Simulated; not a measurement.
# Hybrid functionals on random alloy of the diamond Si-Ge line, x = 0.5 (64 atoms), part 3 of 3

Aim: see how levels and forces of random alloy of the diamond Si-Ge line, x = 0.5 (64 atoms) change from semilocal to hybrid functionals, and at what cost.

Kohn-Sham DFT, PBE, PAW (set soft_2), plane waves.

The cell: 32 Si and 32 Ge. The host structure and its lattice constant were typed by rule, without a check against the phase diagram. Only the Γ point is sampled, in a cell whose shortest periodic width is 11 Å.

So far. Step 7 (Functional PBE0): Forces differ from the reference by 30 meV/Å r.m.s., 8.5 % of their size; the pressure by -2.3 GPa and the gap by +1.4 eV. It took 6.5 min and 25 cycles; the reference's time can't be set against it, since the two runs asked for unlike analyses. Step 8 (Functional PBEsol): Forces differ from the reference by 32 meV/Å r.m.s., 9.0 % of their size; the pressure by -2.4 GPa and the gap by -0.085 eV.

## 9. Functional B3LYP

B3LYP mixes in a fifth of exact exchange at all ranges, with LYP correlation.

This step: Kohn-Sham DFT, B3LYP, PAW (set soft_2), plane waves.

input.yaml

```yaml
crystal:
  lattice:
    - [11.229, 0.0, 0.0]
    - [0.0, 11.229, 0.0]
    - [0.0, 0.0, 11.229]
  atoms:
    [... the 64 atom lines of step 2 ...]
kpoints:
  mp_grid: { grid: [1, 1, 1] }
hamiltonian:
  xc: b3lyp
scf:
  occupations: { method: fermi_dirac, width: 0.025 }
output:
  forces: true
  stress: true
  populations: true
  dos:
    method: { smearing: { sigma: 0.08 } }
    de: 0.1
    projected: { site_lists: { Ge: [Ge], Si: [Si] } }
  eigenvalues: true
```

Run with:

```bash
$ dft run input.yaml --threads 4 --pin off --max-ram 15872MiB --backend cpu --events-out ev --progress --plain --runs-dir out
```

Numbers of over 12 decimals in the logs are rounded to 6 here.

Output:

```text
[...]
Crystal: 64 atoms, lattice volume = 1415.870 Å³
Basis set: ecut = 420 eV, 27633 PW (Γ), exchange–correlation on 160×160×160 points (8 copies of the dense FFT grid, shifted against one another)
Bands: 352, of which v1, the nominal top of the filled ones, is band 288 counted from 1 (287 counted from 0)
Symmetry: 1 space group operations
[...]
k-points: 1
[...]
SCF iter   1: F=—  HF=-158137.542309 eV  |F-HF|=—  |Δ(HF+E_count)|=         —  Δρ=6.24e-3  dr2=8.81e-1  ethr=1.77e-3  ⟨swp⟩=7.0  Hψ=1464  notcnv=0
[...]
SCF iter   4: F=—  HF=-158137.179784 eV  |F-HF|=—  |Δ(HF+E_count)|=   8.69e-3  Δρ=2.22e-4  dr2=4.82e-3  ethr=6.84e-7  ⟨swp⟩=5.0  Hψ=1672  notcnv=0  defer=18
eigensolver tolerance schedule calibrated: the retry pair's looser diagonalisation under-reported the residual by θ = 0.18 (0.17/decade); ethr = c·dr2/N_el runs at the constant in force after the calibration composes with the one it found (an armed cap, an earlier calibration), c = 3.6e-2
SCF iter   5: F=—  HF=-158137.179108 eV  |F-HF|=—  |Δ(HF+E_count)|=   6.76e-4  Δρ=1.27e-4  dr2=2.68e-4  ethr=3.00e-7  ⟨swp⟩=6.0  Hψ=785  notcnv=0  defer=18
[...]
SCF iter   7: F=-158137.179210 eV  HF=-158137.179213 eV  |F-HF|=3.20e-6  |Δ(HF+E_count)|=   5.18e-5  Δρ=2.83e-5  dr2=1.75e-5  ethr=3.31e-9  ⟨swp⟩=5.0  Hψ=882  notcnv=0  defer=18
SCF 1 stopped early in 7 iterations: F = -158137.179210 eV  dr2 = 1.75e-5
[...]
Frozen-core exchange: fock
SCF iter   1: F=—  HF=-158201.544144 eV  |F-HF|=—  |Δ(HF+E_count)|=         —  Δρ=7.07e-3  dr2=2.66e-1  ethr=3.04e-8  ⟨swp⟩=20.0  Hψ=2337  notcnv=1
[...]
SCF iter   7: F=—  HF=-158201.520242 eV  |F-HF|=—  |Δ(HF+E_count)|=   4.15e-3  Δρ=1.46e-4  dr2=4.59e-4  ethr=3.04e-8  ⟨swp⟩=6.0  Hψ=1076  notcnv=0  defer=18
SCF iter   8: F=-158201.520129 eV  HF=-158201.520137 eV  |F-HF|=8.39e-6  |Δ(HF+E_count)|=   1.05e-4  Δρ=2.79e-5  dr2=3.51e-5  ethr=2.72e-8  ⟨swp⟩=4.0  Hψ=770  notcnv=0
SCF 2 stopped early in 8 iterations: F = -158201.520129 eV  dr2 = 3.51e-5
[...]
hybrid outer 1: dexx = +1.819e-1 eV, tail = 3.76e-4 eV
Frozen-core exchange: fock
SCF iter   1: F=—  HF=-158201.523228 eV  |F-HF|=—  |Δ(HF+E_count)|=         —  Δρ=4.29e-5  dr2=4.14e-5  ethr=3.26e-7  ⟨swp⟩=15.0  Hψ=1007  notcnv=0
[...]
SCF iter   7: F=—  HF=-158201.523240 eV  |F-HF|=—  |Δ(HF+E_count)|=   6.71e-8  Δρ=6.46e-7  dr2=1.57e-8  ethr=1.63e-12 (applied; sched 1.00e-12)  ⟨swp⟩=5.0  Hψ=985  notcnv=0
SCF iter   8: F=-158201.523240 eV  HF=-158201.523240 eV  |F-HF|=5.44e-9  |Δ(HF+E_count)|=   8.03e-9  Δρ=3.42e-7  dr2=5.04e-9  ethr=1.62e-12 (applied; sched 1.00e-12)  ⟨swp⟩=10.0  Hψ=811  notcnv=0
SCF 3 converged in 8 iterations: F = -158201.523240 eV  dr2 = 5.04e-9
[...]
Free energy (F): -158201.523240 eV
Frozen-core exchange: fock
[...]
Internal energy: -158201.523240 eV  (E = F + TS)
E sigma→0 (E₀):  -158201.523240 eV
Fermi energy:    7.549644 eV
[...]
Σ components = -158201.523240   (vs F -158201.523240, Δ=2.91e-11)
--- Forces (eV/Å), atoms counted from 1 ---
  atom   1  Si     0.22962960    -0.12609612     0.66150717
  atom   2  Si    -0.06634942    -0.04782463    -0.21707356
  atom   3  Ge     0.42261822     0.34401270    -0.00632392
  atom   4  Si     0.28949957     0.01514823    -1.06927293
[...]
atom  64  Si    -0.18919742     0.08545595    -0.15757790
  max |Σ_I F_I| component: 2.32e-4 eV/Å
--- Stress (GPa, compression-positive) ---
        0.490655      -0.114040      -0.008921
       -0.114040       0.483885       0.024945
       -0.008921       0.024945       0.482604
  P = ⅓ Tr σ = 0.4857 GPa (4.857 kbar)
--- Band table (eV) ---
[...]
--- Löwdin populations: 64 sites ---
  site symbol       q [e]
     0     Si      3.9581
     1     Si      3.9456
     2     Ge     14.0198
[...]
63     Si      3.9321
  spilling = 0.003515 (of n_electrons = 576.000000)
```

Elapsed: 5.3 min, on 4 threads of Arm Neoverse V1, shared host; peak memory 3.9 GiB; 20 min of CPU time.

Forces differ from the reference by 22 meV/Å r.m.s., 6.1 % of their size; the pressure by +0.55 GPa and the gap by +1.1 eV. It took 5.3 min and 23 cycles; the reference's time can't be set against it, since the two runs asked for unlike analyses.

## 10. Cost against change

Differences are against the plane-wave reference (Kohn-Sham DFT, PBE, PAW (set soft_2), plane waves), whose r.m.s. force component is 0.355 eV/Å. Times are for 4 threads of Arm Neoverse V1, shared host. The reference's time includes grids, which some other runs skip.

```tsv
run	Δ force, r.m.s. (meV/Å)	share of r.m.s. force (%)	Δ pressure (GPa)	Δ gap (eV)	cycles	time	host memory (GiB)
reference	-	-	-	-	8	22 s	1.7
functional HSE06	28.1	7.93	-2.05	0.687	23	6.3 min	4.0
functional r2SCAN (500 eV)	32.9	9.27	-2.24	0.255	8	56 s	4.0
functional LDA	50.6	14.2	-4.12	-0.141	8	19 s	1.5
functional HSE06, support functions	27.9	7.88	-2.05	0.687	13	19 min	11
functional PBE0	30.3	8.55	-2.27	1.36	25	6.5 min	4.0
functional PBEsol	31.8	8.97	-2.37	-0.0845	8	19 s	1.7
functional B3LYP	21.7	6.12	0.553	1.14	23	5.3 min	3.9
```

## 11. What the reference run shows

The comparisons rest on this run, so its electronic structure is set out here.

Length of the force by element:

```tsv
element	coordination	atoms	mean length of the force (eV/Å)	spread	least	most
Ge	all	32	0.571	0.230	0.194	1.06
Si	all	32	0.579	0.203	0.222	1.05
```

Löwdin charges by element (they lack the spilled electrons, 0.027 e an atom on average):

```tsv
element	coordination	atoms	mean charge (e)	spread	least	most
Ge	all	32	-0.0139	0.0195	-0.0479	0.0332
Si	all	32	0.0688	0.0193	0.0331	0.0928
```

Charge against the make-up of the first shell:

```tsv
Ge neighbours of Ge	atoms	mean charge (e)
0	1	-0.048
1	10	-0.032
2	15	-0.013
3	4	0.014
4	2	0.031
```

States in the cell by windows of 1 eV, zero at the Fermi level; the larger projections on atomic orbitals stand beside the total:

```tsv
from (eV)	to (eV)	total	Si p	Ge p	Si s	Ge s
-14	-13	0.0	0.0	0.0	0.0	0.0
-13	-12	2.0	0.0	0.0	0.8	1.2
-12	-11	12.0	1.5	1.5	3.1	5.8
-11	-10	30.5	3.9	4.1	9.5	12.8
-10	-9	1.5	0.2	0.2	0.9	0.2
-9	-8	34.6	6.1	6.3	10.9	11.2
-8	-7	9.4	2.9	2.9	2.4	1.1
-7	-6	17.4	4.3	4.2	4.0	4.7
-6	-5	6.6	1.6	1.8	2.6	0.5
-5	-4	22.1	7.8	7.9	3.3	2.8
-4	-3	49.5	24.2	23.4	0.9	0.6
-3	-2	23.9	12.3	11.4	0.0	0.0
-2	-1	40.6	19.6	20.6	0.0	0.0
-1	0	6.0	2.6	3.2	0.0	0.0
0	1	31.8	9.5	7.8	5.6	6.2
1	2	17.1	6.1	4.1	2.6	2.8
2	3	27.2	7.9	8.6	3.3	2.5
3	4	17.7	7.4	6.3	0.1	0.1
```

The curve was stored every 0.100 eV, coarse against its broadening of 0.08 eV, so these counts are rough.

Between -25 and -14 eV lie 320 more states.

The levels nearest the highest filled one (over half full), pooled over k-points and spins:

```tsv
level less the highest filled one (eV)	occupation
-1.25	2
-1.24	2
-1.19	2
-0.0543	2
-0.0223	2
0	2
0.455	0
0.568	0
0.610	0
0.645	0
0.702	0
0.734	0
```

Electrostatic potential energy in the ac plane at fractional y = 0.001, with atoms of Si and Ge within 0.2 Å of it. With pseudopotentials it is smooth inside the atoms' cores, unlike the true potential.

Ten even steps from '0' (-49 eV) to '9' (10 eV), each cell a mean:
```
02699999999998410269999999999840
56899999999999866789999999999975
99999999999999999999999999999999
99999998889999999999999888999999
99999864457999999999986335899999
99999742135899999999973001699999
99999853236899999999984002699999
99999976568999999999998657899999
99999999999999999999999999999999
88999999999999988899999999999998
35899999999998633589999999999864
01689999999997300168999999999730
02699999999998400269999999999840
57899999999999765789999999999986
99999999999999999999999999999999
99999998889999999999999888999999
99999863247999999999986335899999
99999730015899999999973001689999
99999841026899999999984002699999
99999986678999999999998657899999
99999999999999999999999999999999
89999999999999988899999999999998
35899999999998632479999999999874
01689999999998300058999999999730
```
Columns run along a (11.2 Å; values clipped at the 3rd and 97th percentile), rows up along c (11.2 Å). Atoms in or near the plane, at fractional coordinates: Si at (0.00, 0.00), Si at (0.25, 0.25), Si at (0.00, 0.50), Ge at (0.25, 0.75), Si at (0.50, 0.00), Si at (0.75, 0.25), Si at (0.50, 0.50), Si at (0.75, 0.75).

Valence density in the ac plane at fractional y = 0.001, with atoms of Si and Ge within 0.2 Å of it. It is the smooth field of the valence electrons, not physical close to the nuclei.

Ten steps, logarithmic in the rise over the least value, from '0' (0 e/Å³) to '9' (34 e/Å³), each cell a mean:
```
01110000000001110111000000000111
11100000000001111110000000000111
00000000000000000000000000000000
00000011111000000000001111100000
00000124431100000000011111110000
00000148962100000000011001110000
00000137852100000000011101110000
00000112321000000000011111100000
00000000000000000000000000000000
11100000000000111110000000000011
11110000000001111110000000000111
01110000000001100111000000000110
01110000000001110111000000000111
11100000000001111110000000000111
00000000000000000000000000000000
00000011111000000000001111100000
00000111111100000000011111110000
00000110011100000000011001110000
00000111011100000000011101110000
00000111111000000000011111100000
00000000000000000000000000000000
11100000000000111110000000000011
11110000000001111111000000000111
01110000000001100111000000000110
```
Columns run along a (11.2 Å), rows up along c (11.2 Å). Atoms in or near the plane, at fractional coordinates: Si at (0.00, 0.00), Si at (0.25, 0.25), Si at (0.00, 0.50), Ge at (0.25, 0.75), Si at (0.50, 0.00), Si at (0.75, 0.25), Si at (0.50, 0.50), Si at (0.75, 0.75).

Mean Löwdin charges: Ge -0.01, Si +0.07 e (they miss 0.30 % of the electrons, so they add up to more than the cell's charge). Charges this small depend on the projection, at times even in sign. The charge on Ge changes by +0.021 e for each Ge neighbour that takes the place of another kind, on average.

## 12. Local order

Bonds and neighbours are counted at the geometry of the runs.

Density 3.78 g/cm³, 22.12 Å³ an atom.

Pair distribution functions g(r), in bins of 0.1 Å:

```tsv
r (Å)	total	Ge-Ge	Ge-Si	Si-Si
2.25	0.00	0.00	0.00	0.00
2.35	1.76	0.78	1.76	2.75
2.45	10.20	10.40	10.90	8.52
2.55	0.00	0.00	0.00	0.00
2.65	0.00	0.00	0.00	0.00
2.75	0.00	0.00	0.00	0.00
2.85	0.00	0.00	0.00	0.00
2.95	0.00	0.00	0.00	0.00
3.05	0.00	0.00	0.00	0.00
3.15	0.00	0.00	0.00	0.00
3.25	0.00	0.00	0.00	0.00
3.35	0.00	0.00	0.00	0.00
3.45	0.00	0.00	0.00	0.00
3.55	0.00	0.00	0.00	0.00
3.65	0.00	0.00	0.00	0.00
3.75	0.00	0.00	0.00	0.00
3.85	0.33	0.15	0.44	0.29
3.95	11.00	10.80	11.60	9.83
4.05	2.10	1.63	2.17	2.44
4.15	0.00	0.00	0.00	0.00
4.25	0.00	0.00	0.00	0.00
4.35	0.00	0.00	0.00	0.00
4.45	0.00	0.00	0.00	0.00
4.55	0.37	0.42	0.32	0.42
4.65	8.61	8.74	8.64	8.43
4.75	0.76	0.59	0.79	0.89
4.85	0.00	0.00	0.00	0.00
4.95	0.00	0.00	0.00	0.00
5.05	0.00	0.00	0.00	0.00
5.15	0.00	0.00	0.00	0.00
5.25	0.00	0.00	0.00	0.00
5.35	0.00	0.00	0.00	0.00
5.45	0.00	0.00	0.00	0.00
5.55	0.91	0.92	0.89	0.92
5.65	2.43	2.43	2.43	2.43
5.75	0.02	0.00	0.03	0.00
5.85	0.00	0.00	0.00	0.00
5.95	0.00	0.00	0.00	0.00
6.05	1.42	1.97	1.19	1.31
6.15	4.21	3.57	4.53	4.21
6.25	0.01	0.00	0.03	0.00
6.35	0.00	0.00	0.00	0.00
6.45	0.00	0.00	0.00	0.00
6.55	0.00	0.00	0.00	0.00
```

Bonds by pair of elements; cutoffs follow the first minimum of g(r), held within bounds set by covalent radii, and pairs that aren't listed don't count as bonded:

```tsv
pair A-B	cutoff (Å)	bonds	mean length (Å)	spread (Å)	shortest (Å)	B about A	A about B
Ge-Ge	2.88	30	2.44	0.029	2.38	1.88	1.88
Ge-Si	2.88	68	2.43	0.028	2.37	2.12	2.12
Si-Si	2.88	30	2.43	0.029	2.35	1.88	1.88
```

How many atoms have how many bonded neighbours:

```tsv
element	mean	4
Ge	4	32
Si	4	32
```

Rings of the network by King's shortest-path rule, up to 12 atoms, one path for each pair of neighbours; H, halogens, alkali and alkaline-earth atoms are left out, and the last column divides by all other atoms, bonded or not:

```tsv
ring size (atoms)	rings	per network atom
6	128	2
```

For some of the pairs, g(r) has its first main peak near 2.43 Å (Ge-Ge), 2.43 Å (Ge-Si) and 2.42 Å (Si-Si). With the cutoffs above, all Ge atoms have 4 and all Si atoms have 4 bonded neighbours. All rings counted have 6 atoms.

Local excerpt of 8 atoms (numbers count through the whole input) about Ge40, which bears the longest force; x, y, z are measured from there.

```tsv
atom	x	y	z	distance (Å)	bonds	Löwdin charge (e)	Fx	Fy	Fz (eV/Å)
Ge40	0.00	0.00	0.00	0.00	4	-0.01	-0.48	-0.83	0.46
Ge17	1.41	1.35	-1.35	2.38	4	0.02	0.52	0.51	-0.03
Si53	-1.36	1.35	1.47	2.41	4	0.09	0.13	0.58	-0.27
Si39	-1.39	-1.46	-1.39	2.45	4	0.06	-0.12	-0.35	0.11
Ge3	1.43	-1.48	1.41	2.50	4	-0.02	0.42	0.33	-0.02
Ge62	0.03	2.77	-2.77	3.92	4	0.03	-0.04	-0.26	-0.12
Si18	2.82	2.75	0.03	3.94	4	0.09	0.20	-0.22	0.39
Ge50	-2.80	2.77	0.04	3.94	4	-0.01	0.54	-0.66	0.35
```

The column of bonds counts only the pairs Ge-Ge within 2.88 Å, Ge-Si within 2.88 Å, Si-Si within 2.88 Å; other neighbours, such as metal atoms beside each other in a compound, aren't counted, and periodic images can show an atom twice.

## 13. Results

- free energy per atom: -2465.2461 eV/atom
- density: 3.78 g/cm³
- pressure: -0.06772 GPa
- r.m.s. force component: 0.3548 eV/Å
- gap (highest filled to lowest empty level): 0.4546 eV
- wall time of the 8 DFT runs: 39 min

In words: In order of size, the gap is 0.313 eV (LDA), 0.370 eV (PBEsol), 0.455 eV (PBE), 0.709 eV (r2SCAN), 1.14 eV (HSE06), 1.60 eV (B3LYP) and 1.81 eV (PBE0). Among the changes of functional, dispersion, potentials or spin set against this reference that can be judged, functional LDA moves the forces most, by 51 meV/Å r.m.s. (14 %). Left aside here: functional HSE06, support functions (28 meV/Å). The gap changes by +0.69 eV with HSE06.

The highest filled and lowest empty levels differ by 0.455 eV at Γ alone; the mesh holds the band edges only if they fold onto it, so the gap at this level can be narrower or closed, while semilocal functionals tend to narrow gaps against experiment. With the cutoffs above, all Ge atoms have 4 and all Si atoms have 4 bonded neighbours.

What to keep in mind: The geometry was built by rule, was displaced at random and isn't relaxed at this level: its force components are 0.35 eV/Å r.m.s.

[Logs are printed without paths, hosts, clocks, repeated set-up lines and the standing remarks that a program may print on its own settings, such as how far it seeks lower states.]

[Hosts, paths, dates, database ids (printed as entryN), source tags and the programs' standing remarks are cut or masked in the printed files.]
